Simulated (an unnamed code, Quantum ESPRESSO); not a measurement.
# 1T-CaF2, 2 layers, AB stacking in a field-effect set-up, part 3 of 8

Wanted: induced charge and band edges of 1T-CaF2, 2 layers, AB stacking beside a charged plate.

Quantum ESPRESSO 7.5; plane-wave DFT, LDA, GBRV ultrasoft pseudopotentials; geometry by the unnamed code with PAW datasets.

So far. Step 3 (Ground state: neutral sheet, no gate): The run needed 24 iterations to bring the estimated error under 1e-07 Ry.

## Step 6: Band structure: neutral sheet, no gate

A bands run reads the converged density and follows the path given under K_POINTS.

g0.bands.in reads:

```
&control
  prefix = 'g0.bands'
  outdir = './out'
  pseudo_dir = './pseudo'
  calculation = 'bands'
  tefield = .true.
  dipfield = .true.
/
&system
  ibrav = 0
  nat = 6
  ntyp = 2
  ecutwfc = 40
  ecutrho = 200
  occupations = 'smearing'
  smearing = 'fd'
  degauss = 0.004
  edir = 3
  emaxpos = 0.188166
  eopreg = 0.01
  eamp = 0.0
  nbnd = 30
/
&electrons
  conv_thr = 1e-07
  mixing_beta = 0.4
  electron_maxstep = 120
  mixing_mode = 'local-TF'
/
ATOMIC_SPECIES
  F   18.9984  f_lda_v1.4.uspp.F.UPF
  Ca  40.0780  ca_lda_v1.uspp.F.UPF
CELL_PARAMETERS angstrom
  3.71760397327160 0.00000000000000 0.00000000000000
  -1.85880198663580 3.21953948206317 -0.00000000000000
  0.00000000000000 -0.00000000000000 28.97589045900000
ATOMIC_POSITIONS crystal
  F   0.666666666667 0.333333333333 0.412265980106
  Ca  0.000000000000 0.000000000000 0.443100215094
  F   0.333333333333 0.666666666667 0.472933245501
  F   0.000000000000 0.000000000000 0.527066751513
  Ca  0.333333333333 0.666666666667 0.556899780819
  F   0.666666666667 0.333333333333 0.587734026968
K_POINTS crystal_b
4
  0.0000000000 0.0000000000 0.0000000000 14
  0.5000000000 0.0000000000 0.0000000000 14
  0.3333333333 0.3333333333 0.0000000000 14
  0.0000000000 0.0000000000 0.0000000000 1
```

Launch:

```
$ cp -r out/g0.save out/g0.bands.save
$ cp out/g0.xml out/g0.bands.xml
$ OMP_NUM_THREADS=1 mpirun -n 4 pw.x -nk 4 -in g0.bands.in > g0.bands.out
```

Output:

```text
[banner, memory and clock lines left out]
Program PWSCF v.7.5 starts

          URL

     Presently no symmetry can be used with electric field

     Atomic positions and unit cell read from directory:
     ./out/g0.bands.save/

     G-vector sticks info

     bravais-lattice index     =            0
     lattice parameter (alat)  =       7.0253  a.u.
     unit-cell volume          =    2340.4010 (a.u.)^3
     number of atoms/cell      =            6
     number of atomic types    =            2
     number of electrons       =        48.00
     number of Kohn-Sham states=           30
     kinetic-energy cutoff     =      40.0000  Ry
     charge density cutoff     =     200.0000  Ry
     Exchange-correlation= SLA  PZ   NOGX NOGC
                           (   1   1   0   0   0   0   0)

     celldm(1)=   7.025253  celldm(2)=   0.000000  celldm(3)=   0.000000
     celldm(4)=   0.000000  celldm(5)=   0.000000  celldm(6)=   0.000000

     crystal axes: (cart. coord. in units of alat)
               a(1) = (   1.000000   0.000000   0.000000 )
               a(2) = (  -0.500000   0.866025  -0.000000 )
               a(3) = (   0.000000  -0.000000   7.794238 )

     reciprocal axes: (cart. coord. in units 2 pi/alat)
               b(1) = (  1.000000  0.577350  0.000000 )
               b(2) = ( -0.000000  1.154701  0.000000 )
               b(3) = ( -0.000000  0.000000  0.128300 )

     PseudoPot. # 1 for F  read from file:
     ./pseudo/f_lda_v1.4.uspp.F.UPF
     Pseudo is Ultrasoft, Zval =  7.0
     Generated by new atomic code, or converted to UPF format
     Using radial grid of  799 points,  4 beta functions with:
                l(1) =   0
                l(2) =   0
                l(3) =   1
                l(4) =   1
     Q(r) pseudized with  8 coefficients,  rinner =    0.950   0.950   0.950

     PseudoPot. # 2 for Ca read from file:
     ./pseudo/ca_lda_v1.uspp.F.UPF
     Pseudo is Ultrasoft + core correction, Zval = 10.0
     Generated by new atomic code, or converted to UPF format
     Using radial grid of  845 points,  6 beta functions with:
                l(1) =   0
                l(2) =   0
                l(3) =   1
                l(4) =   1
                l(5) =   2
                l(6) =   2
     Q(r) pseudized with  8 coefficients,  rinner =    1.500   1.500   1.500
                                                       1.500   1.500

     atomic species   valence    mass     pseudopotential
     F                 7.00    18.99840     F ( 1.00)
     Ca               10.00    40.07800     Ca( 1.00)

     No symmetry found

   Cartesian axes

     site n.     atom                  positions (alat units)
         1        F      tau(   1) = (   0.5000000   0.2886751   3.2132992  )
         2        Ca     tau(   2) = (   0.0000000   0.0000000   3.4536286  )
         3        F      tau(   3) = (  -0.0000000   0.5773503   3.6861543  )
         4        F      tau(   4) = (   0.0000000   0.0000000   4.1080837  )
         5        Ca     tau(   5) = (  -0.0000000   0.5773503   4.3406095  )
         6        F      tau(   6) = (   0.5000000   0.2886751   4.5809389  )

     number of k points=    43  Fermi-Dirac smearing, width (Ry)=  0.0040
                       cart. coord. in units 2pi/alat
        k(    1) = (   0.0000000   0.0000000   0.0000000), wk =   0.0465116
        k(    2) = (   0.0357143   0.0206197   0.0000000), wk =   0.0465116
        k(    3) = (   0.0714286   0.0412393   0.0000000), wk =   0.0465116
        k(    4) = (   0.1071429   0.0618590   0.0000000), wk =   0.0465116
        k(    5) = (   0.1428571   0.0824786   0.0000000), wk =   0.0465116
        k(    6) = (   0.1785714   0.1030983   0.0000000), wk =   0.0465116
        k(    7) = (   0.2142857   0.1237179   0.0000000), wk =   0.0465116
        k(    8) = (   0.2500000   0.1443376   0.0000000), wk =   0.0465116
        k(    9) = (   0.2857143   0.1649572   0.0000000), wk =   0.0465116
        k(   10) = (   0.3214286   0.1855769   0.0000000), wk =   0.0465116
        k(   11) = (   0.3571429   0.2061965   0.0000000), wk =   0.0465116
        k(   12) = (   0.3928571   0.2268162   0.0000000), wk =   0.0465116
        k(   13) = (   0.4285714   0.2474358   0.0000000), wk =   0.0465116
        k(   14) = (   0.4642857   0.2680555   0.0000000), wk =   0.0465116
        k(   15) = (   0.5000000   0.2886751   0.0000000), wk =   0.0465116
        k(   16) = (   0.4880952   0.3092948   0.0000000), wk =   0.0465116
        k(   17) = (   0.4761905   0.3299144   0.0000000), wk =   0.0465116
        k(   18) = (   0.4642857   0.3505341   0.0000000), wk =   0.0465116
        k(   19) = (   0.4523810   0.3711537   0.0000000), wk =   0.0465116
        k(   20) = (   0.4404762   0.3917734   0.0000000), wk =   0.0465116
        k(   21) = (   0.4285714   0.4123930   0.0000000), wk =   0.0465116
        k(   22) = (   0.4166667   0.4330127   0.0000000), wk =   0.0465116
        k(   23) = (   0.4047619   0.4536324   0.0000000), wk =   0.0465116
        k(   24) = (   0.3928571   0.4742520   0.0000000), wk =   0.0465116
        k(   25) = (   0.3809524   0.4948717   0.0000000), wk =   0.0465116
        k(   26) = (   0.3690476   0.5154913   0.0000000), wk =   0.0465116
        k(   27) = (   0.3571429   0.5361110   0.0000000), wk =   0.0465116
        k(   28) = (   0.3452381   0.5567306   0.0000000), wk =   0.0465116
        k(   29) = (   0.3333333   0.5773503   0.0000000), wk =   0.0465116
        k(   30) = (   0.3095238   0.5361110   0.0000000), wk =   0.0465116
        k(   31) = (   0.2857143   0.4948717   0.0000000), wk =   0.0465116
        k(   32) = (   0.2619048   0.4536324   0.0000000), wk =   0.0465116
        k(   33) = (   0.2380952   0.4123930   0.0000000), wk =   0.0465116
        k(   34) = (   0.2142857   0.3711537   0.0000000), wk =   0.0465116
        k(   35) = (   0.1904762   0.3299144   0.0000000), wk =   0.0465116
        k(   36) = (   0.1666667   0.2886751   0.0000000), wk =   0.0465116
        k(   37) = (   0.1428571   0.2474358   0.0000000), wk =   0.0465116
        k(   38) = (   0.1190476   0.2061965   0.0000000), wk =   0.0465116
        k(   39) = (   0.0952381   0.1649572   0.0000000), wk =   0.0465116
        k(   40) = (   0.0714286   0.1237179   0.0000000), wk =   0.0465116
        k(   41) = (   0.0476190   0.0824786   0.0000000), wk =   0.0465116
        k(   42) = (   0.0238095   0.0412393   0.0000000), wk =   0.0465116
        k(   43) = (   0.0000000   0.0000000   0.0000000), wk =   0.0465116

     Dense  grid:   111679 G-vectors     FFT dimensions: (  32,  32, 250)

     Smooth grid:    79967 G-vectors     FFT dimensions: (  30,  30, 225)

[...]
2.1425   2.6512   3.0307   3.2066   3.3440   3.7551

          k = 0.4286 0.4124 0.0000 ( 10031 PWs)   bands (ev):

   -41.5779 -41.5737 -25.8878 -25.7331 -25.0190 -25.0166 -22.9216 -22.8965
   -22.7178 -22.7080 -22.2124 -22.1296  -8.4515  -7.9289  -7.8756  -7.5288
    -7.0917  -6.9081  -6.7231  -6.7194  -6.5651  -6.4206  -6.2532  -6.1311
     2.1728   2.6754   3.0273   3.2079   3.2713   3.7077

          k = 0.4167 0.4330 0.0000 ( 10033 PWs)   bands (ev):

   -41.5772 -41.5734 -25.8709 -25.7269 -25.0482 -25.0436 -22.9217 -22.8976
   -22.6796 -22.6696 -22.2336 -22.1554  -8.4187  -7.9637  -7.8932  -7.5034
    -7.0944  -6.9295  -6.7233  -6.6922  -6.5750  -6.3946  -6.2629  -6.1402
     2.2055   2.7011   3.0143   3.2098   3.2136   3.6576

          k = 0.4048 0.4536 0.0000 ( 10049 PWs)   bands (ev):

   -41.5765 -41.5730 -25.8524 -25.7216 -25.0773 -25.0704 -22.9209 -22.8986
   -22.6397 -22.6295 -22.2570 -22.1842  -8.3827  -7.9975  -7.9146  -7.4742
    -7.1057  -6.9484  -6.7215  -6.6584  -6.5846  -6.3725  -6.2744  -6.1502
     2.2392   2.7272   2.9864   3.1786   3.2127   3.6067

          k = 0.3929 0.4743 0.0000 ( 10061 PWs)   bands (ev):

   -41.5758 -41.5728 -25.8331 -25.7178 -25.1047 -25.0961 -22.9196 -22.8996
   -22.5990 -22.5885 -22.2820 -22.2157  -8.3443  -8.0293  -7.9392  -7.4419
    -7.1242  -6.9642  -6.7176  -6.6269  -6.5872  -6.3556  -6.2876  -6.1606
     2.2723   2.7520   2.9464   3.1654   3.2166   3.5568

          k = 0.3810 0.4949 0.0000 ( 10049 PWs)   bands (ev):

   -41.5751 -41.5725 -25.8133 -25.7165 -25.1288 -25.1195 -22.9177 -22.9007
   -22.5584 -22.5476 -22.3081 -22.2494  -8.3046  -8.0579  -7.9662  -7.4074
    -7.1481  -6.9766  -6.7118  -6.6227  -6.5595  -6.3450  -6.3026  -6.1700
     2.3027   2.7743   2.9041   3.1659   3.2216   3.5095

          k = 0.3690 0.5155 0.0000 ( 10063 PWs)   bands (ev):

   -41.5745 -41.5724 -25.7940 -25.7182 -25.1483 -25.1394 -22.9156 -22.9021
   -22.5188 -22.5076 -22.3348 -22.2850  -8.2655  -8.0818  -7.9948  -7.3717
    -7.1757  -6.9856  -6.7041  -6.6330  -6.5159  -6.3421  -6.3194  -6.1774
     2.3285   2.7928   2.8672   3.1736   3.2270   3.4670

          k = 0.3571 0.5361 0.0000 ( 10031 PWs)   bands (ev):

   -41.5739 -41.5723 -25.7756 -25.7234 -25.1624 -25.1545 -22.9132 -22.9038
   -22.4810 -22.4693 -22.3616 -22.3217  -8.2306  -8.0975  -8.0240  -7.3358
    -7.2057  -6.9915  -6.6947  -6.6456  -6.4698  -6.3474  -6.3380  -6.1819
     2.3478   2.8065   2.8399   3.1854   3.2305   3.4321

          k = 0.3452 0.5567 0.0000 ( 10043 PWs)   bands (ev):

   -41.5735 -41.5723 -25.7589 -25.7322 -25.1708 -25.1640 -22.9107 -22.9058
   -22.4455 -22.4340 -22.3878 -22.3585  -8.2071  -8.0986  -8.0527  -7.3010
    -7.2369  -6.9946  -6.6838  -6.6586  -6.4240  -6.3604  -6.3583  -6.1838
     2.3593   2.8150   2.8238   3.1999   3.2283   3.4091

          k = 0.3333 0.5774 0.0000 ( 10077 PWs)   bands (ev):

   -41.5733 -41.5723 -25.7445 -25.7441 -25.1735 -25.1673 -22.9086 -22.9078
   -22.4134 -22.4131 -22.4127 -22.3841  -8.2003  -8.0802  -8.0801  -7.2684
    -7.2682  -6.9955  -6.6720  -6.6712  -6.3807  -6.3795  -6.3787  -6.1841
     2.3629   2.8178   2.8189   3.2158   3.2168   3.4013

          k = 0.3095 0.5361 0.0000 ( 10039 PWs)   bands (ev):

   -41.5740 -41.5723 -25.7752 -25.7217 -25.1644 -25.1545 -22.9134 -22.9036
   -22.4774 -22.4587 -22.3591 -22.3382  -8.2090  -8.1273  -8.0157  -7.3282
    -7.2137  -6.9935  -6.6967  -6.6443  -6.4276  -6.4243  -6.2982  -6.1847
     2.3521   2.8109   2.8286   3.1677   3.2530   3.4232

          k = 0.2857 0.4949 0.0000 ( 10035 PWs)   bands (ev):

   -41.5757 -41.5727 -25.8090 -25.7049 -25.1427 -25.1191 -22.9181 -22.9002
   -22.5477 -22.4955 -22.3219 -22.2977  -8.2140  -8.1596  -7.9541  -7.3775
    -7.1803  -6.9927  -6.7210  -6.6191  -6.4776  -6.4633  -6.2302  -6.1895
     2.3300   2.7881   2.8420   3.1083   3.2921   3.4639

          k = 0.2619 0.4536 0.0000 ( 10015 PWs)   bands (ev):

   -41.5784 -41.5739 -25.8395 -25.6880 -25.1157 -25.0690 -22.9201 -22.8983
   -22.6090 -22.5221 -22.3032 -22.2751  -8.2072  -8.1729  -7.9122  -7.4085
    -7.1745  -7.0011  -6.7452  -6.6073  -6.5258  -6.4728  -6.1998  -6.1786
     2.3075   2.7528   2.8277   3.0486   3.3290   3.5002

          k = 0.2381 0.4124 0.0000 ( 10025 PWs)   bands (ev):

   -41.5819 -41.5759 -25.8628 -25.6649 -25.0886 -25.0133 -22.9170 -22.8973
   -22.6580 -22.5385 -22.3034 -22.2719  -8.1904  -8.1652  -7.8943  -7.4179
    -7.1984  -7.0252  -6.7706  -6.6073  -6.5663  -6.4484  -6.2149  -6.1456
     2.2903   2.7043   2.7584   2.9876   3.3574   3.5209

          k = 0.2143 0.3712 0.0000 ( 10017 PWs)   bands (ev):

   -41.5862 -41.5787 -25.8775 -25.6317 -25.0642 -24.9597 -22.9076 -22.8956
   -22.6934 -22.5454 -22.3217 -22.2880  -8.1690  -8.1370  -7.8946  -7.4106
    -7.2469  -7.0669  -6.7962  -6.6021  -6.5933  -6.4100  -6.2331  -6.1323
     2.2821   2.6185   2.6333   2.9250   3.3710   3.5213

          k = 0.1905 0.3299 0.0000 (  9997 PWs)   bands (ev):

   -41.5911 -41.5821 -25.8839 -25.5869 -25.0427 -24.9136 -22.8922 -22.8899
   -22.7166 -22.5439 -22.3559 -22.3223  -8.1505  -8.0917  -7.9021  -7.3974
    -7.3084  -7.1240  -6.8170  -6.6035  -6.5885  -6.3728  -6.2506  -6.1386
     2.2822   2.4177   2.5189   2.8737   3.3655   3.5023

          k = 0.1667 0.2887 0.0000 (  9999 PWs)   bands (ev):

   -41.5964 -41.5860 -25.8837 -25.5309 -25.0228 -24.8780 -22.8778 -22.8727
   -22.7305 -22.5366 -22.4010 -22.3720  -8.1396  -8.0370  -7.9099  -7.3890
    -7.3685  -7.1921  -6.8234  -6.5974  -6.5728  -6.3472  -6.2607  -6.1629
     2.1469   2.3243   2.3533   2.8487   3.3390   3.4666

          k = 0.1429 0.2474 0.0000 (  9987 PWs)   bands (ev):

   -41.6018 -41.5902 -25.8795 -25.4659 -25.0023 -24.8538 -22.8586 -22.8526
   -22.7380 -22.5348 -22.4431 -22.4335  -8.1352  -7.9852  -7.9188  -7.4113
    -7.3936  -7.2651  -6.8050  -6.5791  -6.5614  -6.3376  -6.2585  -6.2012
     1.8786   2.1570   2.3628   2.8498   3.2918   3.3736

          k = 0.1190 0.2062 0.0000 (  9963 PWs)   bands (ev):

   -41.6071 -41.5944 -25.8736 -25.3954 -24.9797 -24.8396 -22.8353 -22.8343
   -22.7413 -22.5679 -22.5009 -22.4500  -8.1327  -7.9521  -7.9318  -7.4239
    -7.4143  -7.3357  -6.7595  -6.5574  -6.5544  -6.3344  -6.2536  -6.2469
     1.6070   1.9576   2.4241   2.8700   3.1028   3.2363

          k = 0.0952 0.1650 0.0000 (  9931 PWs)   bands (ev):

   -41.6120 -41.5982 -25.8681 -25.3245 -24.9545 -24.8329 -22.8201 -22.8122
   -22.7427 -22.6264 -22.5662 -22.4291  -8.1280  -7.9490  -7.9457  -7.4474
    -7.4275  -7.3734  -6.6956  -6.5567  -6.5308  -6.3292  -6.2904  -6.2571
     1.3536   1.7752   2.4972   2.8880   2.9016   3.1713

          k = 0.0714 0.1237 0.0000 (  9915 PWs)   bands (ev):

   -41.6161 -41.6016 -25.8640 -25.2594 -24.9286 -24.8308 -22.8096 -22.7953
   -22.7481 -22.6859 -22.6167 -22.4026  -8.1199  -7.9675  -7.9586  -7.4856
    -7.4749  -7.3354  -6.6310  -6.5516  -6.5160  -6.3220  -6.3184  -6.2735
     1.1350   1.6229   2.5532   2.7423   2.9304   3.0206

          k = 0.0476 0.0825 0.0000 (  9919 PWs)   bands (ev):

   -41.6192 -41.6041 -25.8615 -25.2066 -24.9055 -24.8308 -22.8026 -22.7857
   -22.7661 -22.7356 -22.6396 -22.3794  -8.1101  -7.9835  -7.9773  -7.5209
    -7.5179  -7.2872  -6.5855  -6.5354  -6.5102  -6.3230  -6.3158  -6.3015
     0.9660   1.5088   2.5249   2.7087   2.8750   2.9905

          k = 0.0238 0.0412 0.0000 (  9927 PWs)   bands (ev):

   -41.6212 -41.6058 -25.8604 -25.1722 -24.8892 -24.8312 -22.7987 -22.7881
   -22.7813 -22.7685 -22.6427 -22.3637  -8.1022  -7.9939  -7.9920  -7.5458
    -7.5454  -7.2530  -6.5712  -6.5107  -6.5016  -6.3361  -6.3138  -6.3097
     0.8590   1.4383   2.4689   2.7127   2.8061   3.0121

          k = 0.0000 0.0000 0.0000 (  9933 PWs)   bands (ev):

   -41.6218 -41.6063 -25.8600 -25.1602 -24.8834 -24.8313 -22.7974 -22.7974
   -22.7800 -22.7800 -22.6420 -22.3582  -8.0991  -7.9974  -7.9974  -7.5549
    -7.5549  -7.2409  -6.5708  -6.4960  -6.4960  -6.3533  -6.3082  -6.3082
     0.8223   1.4145   2.4474   2.7113   2.7822   3.0211

     XML data file, pseudopotentials, collected wavefunctions

[key lines of the parts left out:]
Dipole field         -0.0000 Ry au,
```

This step gave:

- valence top, on the run's zero: -6.095 eV
- conduction bottom, on the run's zero: 0.8223 eV
- gap by band count: 6.917 eV

Band numbers count within the set of bands kept for display. The electronic bands at the labelled points (eV, zero at the highest filled level of the SCF mesh; v1 is the highest filled band, c1 the lowest empty one):

```tsv
point	v4	v3	v2	v1	c1
Γ	-0.40	-0.26	-0.22	-0.22	6.91
halfway	-0.34	-0.31	-0.20	-0.09	7.99
M	-0.49	-0.44	-0.14	-0.02	8.16
halfway	-0.48	-0.30	-0.17	-0.05	8.30
K	-0.29	-0.29	-0.29	-0.09	8.45
halfway	-0.48	-0.26	-0.17	-0.07	8.24
Γ	-0.40	-0.26	-0.22	-0.22	6.91
```

Along this path the valence top lies between Γ and M and the conduction bottom at Γ.

[end of part 3 of 8]

[Logs are printed without paths, hosts, clocks, repeated set-up lines and the standing remarks that a program may print on its own settings, such as how far it seeks lower states.]

[Hosts, paths, dates, database ids (printed as entryN), source tags and the programs' standing remarks are cut or masked in the printed files.]

[Maps of the electrostatic potential energy from the unnamed code leave out the sawtooth potential of an applied field or a dipole correction, so their vacuum need not be flat; planar profiles and work functions include it.]
